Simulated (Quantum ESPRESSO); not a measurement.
# TlFe2Se2: which magnetic order is lowest

Wanted: the moments of TlFe2Se2 and the energy of each order that was tried.

Program: Quantum ESPRESSO 7.5. Level of theory: LDA; plane waves with GBRV 1.5 LDA potentials, no spin-orbit coupling. Results are calculated unless marked as measured.

### Step 1. Starting point

Symmetry: I4/mmm, No. 139, tetragonal system. Conventional cell: a = 3.703 Å, b = 3.703 Å, c = 15.388 Å, α = 90.00°, β = 90.00°, γ = 90.00°. Nearest to Tl lie 8 Se at 3.42 Å and 4 Tl at 3.70 Å. Nearest to Fe lie 4 Se at 2.48 Å and 4 Fe at 2.62 Å. Se has 4 Fe at 2.48 Å and 4 Tl at 3.42 Å nearest. Farther neighbours and most contacts between anions are not listed.

As a file:

```
CELL_PARAMETERS angstrom
-1.85135 1.85135 7.69423
1.85135 -1.85135 7.69423
1.85135 1.85135 -7.69423
ATOMIC_POSITIONS crystal
Tl 0.00000 0.00000 0.00000
Fe 0.75000 0.25000 0.50000
Fe 0.25000 0.75000 0.50000
Se 0.64270 0.64270 0.00000
Se 0.35730 0.35730 0.00000
```

The cell comes from Materials Project 2023-11-01, a database of computed structures, and need not be the stable phase.

### Step 2. Run 1, typed as ferro ++

The signs are those of the starting moments on the seeded atoms, the atoms that are given a moment.

ASE passes magmoms on as starting_magnetization. pw.x reads values of 1 or more as Bohr magnetons; where all are smaller, it reads them as fractions of the valence charge.

pw.py reads:

```python
from ase import Atoms
from ase.calculators.espresso import Espresso, EspressoProfile

atoms = Atoms(['Tl', 'Fe', 'Fe', 'Se', 'Se'],
    cell=[[-1.851346, 1.851346, 7.694233],
         [1.851346, -1.851346, 7.694233],
         [1.851346, 1.851346, -7.694233]],
    scaled_positions=[[0.0, 0.0, 0.0],
         [0.75, 0.25, 0.5],
         [0.25, 0.75, 0.5],
         [0.642695, 0.642695, 0.0],
         [0.357305, 0.357305, 0.0]],
    pbc=True,
    magmoms=[0.0, 4.0, 4.0, 0.0, 0.0])
input_data = {
    'control': {'calculation': 'scf', 'prefix': 'pwscf', 'outdir': './tmp', 'disk_io': 'nowf', 'tprnfor': True, 'tstress': True},
    'system': {'ecutwfc': 40.0, 'ecutrho': 280.0, 'nbnd': 42, 'occupations': 'smearing', 'smearing': 'fd', 'degauss': 0.00734986, 'nspin': 2},
    'electrons': {'conv_thr': 1e-08, 'electron_maxstep': 150, 'mixing_beta': 0.3},
}
atoms.calc = Espresso(
    profile=EspressoProfile(command='mpirun -n 4 pw.x -nk 4', pseudo_dir='pseudo'),
    pseudopotentials={'Fe': 'fe_lda_v1.5.uspp.F.UPF', 'Se': 'se_lda_v1.uspp.F.UPF', 'Tl': 'tl_lda_v1.2.uspp.F.UPF'},
    input_data=input_data,
    kpts=(8, 8, 8),
    koffset=(0, 0, 0))
atoms.get_potential_energy()
energy = atoms.calc.results['free_energy']
print(f'free energy: {energy:.6f} eV')
print('site moments (muB):', atoms.get_magnetic_moments().round(3))
```

Run with:

```
OMP_NUM_THREADS=1 python3 pw.py > pw.log
```

Log:

```text
free energy: -9958.136144 eV
site moments (muB): [0.079 2.638 2.638 0.04  0.04 ]

--- espresso.pwo ---
Program PWSCF v.7.5 starts

Warning: card &CELL ignored
Warning: card &FCP ignored
Warning: card &RISM ignored

     Message from routine setup:
     using ibrav=0 with symmetry is DISCOURAGED, use correct ibrav instead

     K-points division:     npool     =       4
     Subspace diagonalization in iterative solution of the eigenvalue problem:

     G-vector sticks info
     --------------------
     sticks:   dense  smooth     PW     G-vecs:    dense   smooth      PW
     Sum        3203    1817    657                56381    24307    5279

     Using Slab Decomposition

     bravais-lattice index     =            0
     lattice parameter (alat)  =      15.3587  a.u.
     unit-cell volume          =     711.8641 (a.u.)^3
     number of atoms/cell      =            5
     number of atomic types    =            3
     number of electrons       =        57.00
     number of Kohn-Sham states=           42
     kinetic-energy cutoff     =      40.0000  Ry
     charge density cutoff     =     280.0000  Ry
     scf convergence threshold =      1.0E-08
     mixing beta               =       0.3000
     number of iterations used =            8  plain     mixing
     Exchange-correlation= SLA  PZ   NOGX NOGC
                           (   1   1   0   0   0   0   0)

     celldm(1)=  15.358741  celldm(2)=   0.000000  celldm(3)=   0.000000
     celldm(4)=   0.000000  celldm(5)=   0.000000  celldm(6)=   0.000000

     crystal axes: (cart. coord. in units of alat)
               a(1) = (  -0.227788   0.227788   0.946692 )
               a(2) = (   0.227788  -0.227788   0.946692 )
               a(3) = (   0.227788   0.227788  -0.946692 )

     reciprocal axes: (cart. coord. in units 2 pi/alat)
               b(1) = ( -0.000000  2.195023  0.528155 )
               b(2) = (  2.195023 -0.000000  0.528155 )
               b(3) = (  2.195023  2.195023  0.000000 )

     PseudoPot. # 1 for Tl read from file:
     tl_lda_v1.2.uspp.F.UPF
     Pseudo is Ultrasoft + core correction, Zval = 13.0
     Generated by new atomic code, or converted to UPF format
     Using radial grid of  899 points,  6 beta functions with:
                l(1) =   0
                l(2) =   0
                l(3) =   1
                l(4) =   1
                l(5) =   2
                l(6) =   2
     Q(r) pseudized with  6 coefficients,  rinner =    1.100   1.100   1.100
                                                       1.100   1.100

     PseudoPot. # 2 for Fe read from file:
     fe_lda_v1.5.uspp.F.UPF
     Pseudo is Ultrasoft + core correction, Zval = 16.0
     Generated by new atomic code, or converted to UPF format
     Using radial grid of  861 points,  6 beta functions with:
                l(1) =   0
                l(2) =   0
                l(3) =   1
                l(4) =   1
                l(5) =   2
                l(6) =   2
     Q(r) pseudized with  8 coefficients,  rinner =    1.000   1.000   1.000
                                                       1.000   1.000

     PseudoPot. # 3 for Se read from file:
     se_lda_v1.uspp.F.UPF
     Pseudo is Ultrasoft + core correction, Zval =  6.0
     Generated by new atomic code, or converted to UPF format
     Using radial grid of  877 points,  6 beta functions with:
                l(1) =   0
                l(2) =   0
                l(3) =   1
                l(4) =   1
                l(5) =   2
                l(6) =   2
     Q(r) pseudized with  8 coefficients,  rinner =    1.300   1.300   1.300
                                                       1.300   1.300

     atomic species   valence    mass     pseudopotential
     Tl               13.00   204.38000     Tl( 1.00)
     Fe               16.00    55.84500     Fe( 1.00)
     Se                6.00    78.97100     Se( 1.00)

     Starting magnetic structure
     atomic species   magnetization
     Tl              0.000
     Fe              0.250
     Se              0.000

     16 Sym. Ops., with inversion, found

   Cartesian axes

     site n.     atom                  positions (alat units)
         1        Tl     tau(   1) = (   0.0000000   0.0000000   0.0000000  )
         2        Fe     tau(   2) = (  -0.0000000   0.2277880   0.4733459  )
         3        Fe     tau(   3) = (   0.2277880   0.0000000   0.4733459  )
         4        Se     tau(   4) = (   0.0000000  -0.0000000   1.2168681  )
         5        Se     tau(   5) = (  -0.0000000   0.0000000   0.6765154  )

     number of k points=    59  Fermi-Dirac smearing, width (Ry)=  0.0073
                       cart. coord. in units 2pi/alat
        k(    1) = (   0.0000000   0.0000000   0.0000000), wk =   0.0019531
        k(    2) = (   0.2743779   0.2743779   0.0000000), wk =   0.0078125
        k(    3) = (   0.5487559   0.5487559   0.0000000), wk =   0.0078125
        k(    4) = (   0.8231338   0.8231338   0.0000000), wk =   0.0078125
        k(    5) = (  -1.0975117  -1.0975117   0.0000000), wk =   0.0039062
        [... 54 further k-points ...]

     Dense  grid:    56381 G-vectors     FFT dimensions: (  81,  81,  81)

     Smooth grid:    24307 G-vectors     FFT dimensions: (  64,  64,  64)

     Check: negative core charge=   -0.000017
     Generating pointlists ...
     new r_m :   0.1734 (alat units)  2.6637 (a.u.) for type    1
     new r_m :   0.1259 (alat units)  1.9338 (a.u.) for type    2
     new r_m :   0.1259 (alat units)  1.9338 (a.u.) for type    3

     Initial potential from superposition of free atoms

     starting charge      54.9964, renormalised to      57.0000

     negative rho (up, down):  2.478E-02 2.478E-02
     Starting wfcs are   43 randomized atomic wfcs

     Self-consistent Calculation

     iteration #  1     ecut=    40.00 Ry     beta= 0.30
     Davidson diagonalization with overlap
     ethr =  1.00E-02,  avg # of iterations =  4.5

     negative rho (up, down):  2.571E-02 2.581E-02

     total energy              =    -726.22412456 Ry
     estimated scf accuracy    <      15.12805163 Ry

     total magnetization       =     2.91 Bohr mag/cell
     absolute magnetization    =     3.03 Bohr mag/cell

     iteration #  2     ecut=    40.00 Ry     beta= 0.30
     Davidson diagonalization with overlap
     ethr =  1.00E-02,  avg # of iterations =  4.6

     negative rho (up, down):  2.559E-02 2.567E-02

     total energy              =    -724.76206337 Ry
     estimated scf accuracy    <     100.55847698 Ry

     total magnetization       =     0.88 Bohr mag/cell
     absolute magnetization    =     0.92 Bohr mag/cell

     iteration #  3     ecut=    40.00 Ry     beta= 0.30
     Davidson diagonalization with overlap
     ethr =  1.00E-02,  avg # of iterations =  3.8

     negative rho (up, down):  2.510E-02 2.514E-02

     total energy              =    -731.83128590 Ry
     estimated scf accuracy    <       0.33888703 Ry

     total magnetization       =     5.24 Bohr mag/cell
     absolute magnetization    =     5.30 Bohr mag/cell

     [... further iterations left out ...]

     iteration # 11     ecut=    40.00 Ry     beta= 0.30
     Davidson diagonalization with overlap
     ethr =  3.88E-08,  avg # of iterations =  5.5

     negative rho (up, down):  2.386E-02 2.393E-02

     total energy              =    -731.90956929 Ry
     estimated scf accuracy    <       0.00000337 Ry

     total magnetization       =     5.72 Bohr mag/cell
     absolute magnetization    =     5.83 Bohr mag/cell

     iteration # 12     ecut=    40.00 Ry     beta= 0.30
     Davidson diagonalization with overlap
     ethr =  5.92E-09,  avg # of iterations =  3.0

     negative rho (up, down):  2.386E-02 2.393E-02

     total energy              =    -731.90957051 Ry
     estimated scf accuracy    <       0.00000235 Ry

     total magnetization       =     5.73 Bohr mag/cell
     absolute magnetization    =     5.83 Bohr mag/cell

     iteration # 13     ecut=    40.00 Ry     beta= 0.30
     Davidson diagonalization with overlap
     ethr =  4.12E-09,  avg # of iterations =  1.4

     negative rho (up, down):  2.386E-02 2.393E-02

     total energy              =    -731.90957077 Ry
     estimated scf accuracy    <       0.00000003 Ry

     total magnetization       =     5.73 Bohr mag/cell
     absolute magnetization    =     5.83 Bohr mag/cell

     iteration # 14     ecut=    40.00 Ry     beta= 0.30
     Davidson diagonalization with overlap
     ethr =  5.14E-11,  avg # of iterations =  9.5

     negative rho (up, down):  2.386E-02 2.393E-02

     Magnetic moment per site  (integrated on atomic sphere of radius R)
     atom   1 (R=0.173)  charge= 11.6491  magn=  0.0787
     atom   2 (R=0.126)  charge= 14.3626  magn=  2.6377
     atom   3 (R=0.126)  charge= 14.3626  magn=  2.6377
     atom   4 (R=0.126)  charge=  3.6807  magn=  0.0400
     atom   5 (R=0.126)  charge=  3.6807  magn=  0.0400

     End of self-consistent calculation

     Number of k-points >= 100: set verbosity='high' to print the bands.

     the Fermi energy is     9.4986 ev

!    total energy              =    -731.90957086 Ry
     estimated scf accuracy    <          1.0E-09 Ry
     smearing contrib. (-TS)   =      -0.00654373 Ry
     internal energy E=F+TS    =    -731.90302712 Ry

     The total energy is F=E-TS. E is the sum of the following terms:
     one-electron contribution =    -526.04907701 Ry
     hartree contribution      =     289.97893423 Ry
     xc contribution           =    -178.12391524 Ry
     ewald contribution        =    -317.70896911 Ry

     total magnetization       =     5.73 Bohr mag/cell
     absolute magnetization    =     5.83 Bohr mag/cell

     convergence has been achieved in  14 iterations

     negative rho (up, down):  2.386E-02 2.393E-02

     Forces acting on atoms (cartesian axes, Ry/au):

     atom    1 type  1   force =    -0.00000000   -0.00000000   -0.00000000
     atom    2 type  2   force =     0.00000000    0.00000000   -0.00000000
     atom    3 type  2   force =    -0.00000000   -0.00000000   -0.00000000
     atom    4 type  3   force =     0.00000000   -0.00000000    0.02517813
     atom    5 type  3   force =    -0.00000000    0.00000000   -0.02517813

     Total force =     0.035607     Total SCF correction =     0.000001

     Computing stress (Cartesian axis) and pressure

     negative rho (up, down):  2.386E-02 2.393E-02
          total   stress  (Ry/bohr**3)                   (kbar)     P=      -77.81
  -0.00053382   0.00000000   0.00000000          -78.53        0.00        0.00
   0.00000000  -0.00053382   0.00000000            0.00      -78.53        0.00
   0.00000000  -0.00000000  -0.00051918            0.00       -0.00      -76.37

=------------------------------------------------------------------------------=
   JOB DONE.
=------------------------------------------------------------------------------=
```

The job ended after 4.8 min (4 MPI ranks of Arm Neoverse V1, shared host; peak memory 1.1 GiB; 19 min of CPU time).

Spin moment in the atom's sphere by atom:

```
atom  spin moment in the atom's sphere (μB)
 Tl1                                   0.08
 Fe2                                   2.64
 Fe3                                   2.64
 Se4                                   0.04
 Se5                                   0.04
```

This step gave:

```
smearing term TS       : 0.08903 eV
pressure               : -7.781 GPa
magnetization          : 5.728 μB
absolute magnetization : 5.831 μB
final state            : ferromagnetic
```

[end of part 1 of 2]

[Logs and program files are shortened in this print: banners, set-up blocks, solver, clock and traceback lines can be left out without a mark of their own.]

[Logs are printed without paths, hosts, clocks, repeated set-up lines and the standing remarks that a program may print on its own settings, such as how far it seeks lower states.]

[Hosts, paths, dates, database ids (printed as entryN), source tags and the programs' standing remarks are cut or masked in the printed files.]

[Where a cell is said to come from a database of computed structures, the database is the Materials Project.]
